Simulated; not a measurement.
## A hypothetical structure for LuP3

Symmetry: P6_3/mmc, No. 194, hexagonal system. Conventional cell: a = 5.744 Å, b = 5.744 Å, c = 5.246 Å, α = 90.00°, β = 90.00°, γ = 120.00°. Nearest to Lu lie 12 P at 2.89 to 2.95 Å. P has 2 P at 2.33 Å and 4 Lu at 2.89 to 2.95 Å nearest. Farther neighbours are not listed.

```
Lu P
1.0
     5.74384    0.00000    0.00000
    -2.87192    4.97431    0.00000
     0.00000    0.00000    5.24582
Lu P
2 6
Direct
  0.66667 0.33333 0.25000
  0.33333 0.66667 0.75000
  0.80168 0.19832 0.75000
  0.39664 0.19832 0.75000
  0.80168 0.60336 0.75000
  0.60336 0.80168 0.25000
  0.19832 0.80168 0.25000
  0.19832 0.39664 0.25000
```

- method: DFT, PBE, plane-wave PAW, files of the set soft_1, scalar-relativistic, no spin, cell and ions relaxed at zero pressure; PAW set soft_1 (and 1 further level or step)
- program: unnamed code
- settings of one run: cutoff 420 eV, 5×5×5 k-mesh, Fermi-Dirac occupations, smearing width 0.05 eV, PAW set soft 1
- cost: 2 runs, 47 s in all on 4 threads of Arm Neoverse N1, shared host (the runs of this entry)
- notes: Bands cross the Fermi level, so it is a metal or semimetal at this level. Spin-orbit coupling is left out, which can matter for elements this heavy.
- space group, relaxed: P6_3/mmc
- conventional cell: a = 5.744, b = 5.744, c = 5.246 Å; α = 90.0°, β = 90.0°, γ = 120.0°
- volume per atom: 18.74 Å³ (guess 20.34)

LuP3 relaxes to P6_3/mmc with a = 5.744, b = 5.744 and c = 5.246 Å. The guessed volume was 9 % too large.

[Logs are printed without paths, hosts, clocks, repeated set-up lines and the standing remarks that a program may print on its own settings, such as how far it seeks lower states.]

[Hosts, paths, dates, database ids (printed as entryN), source tags and the programs' standing remarks are cut or masked in the printed files.]
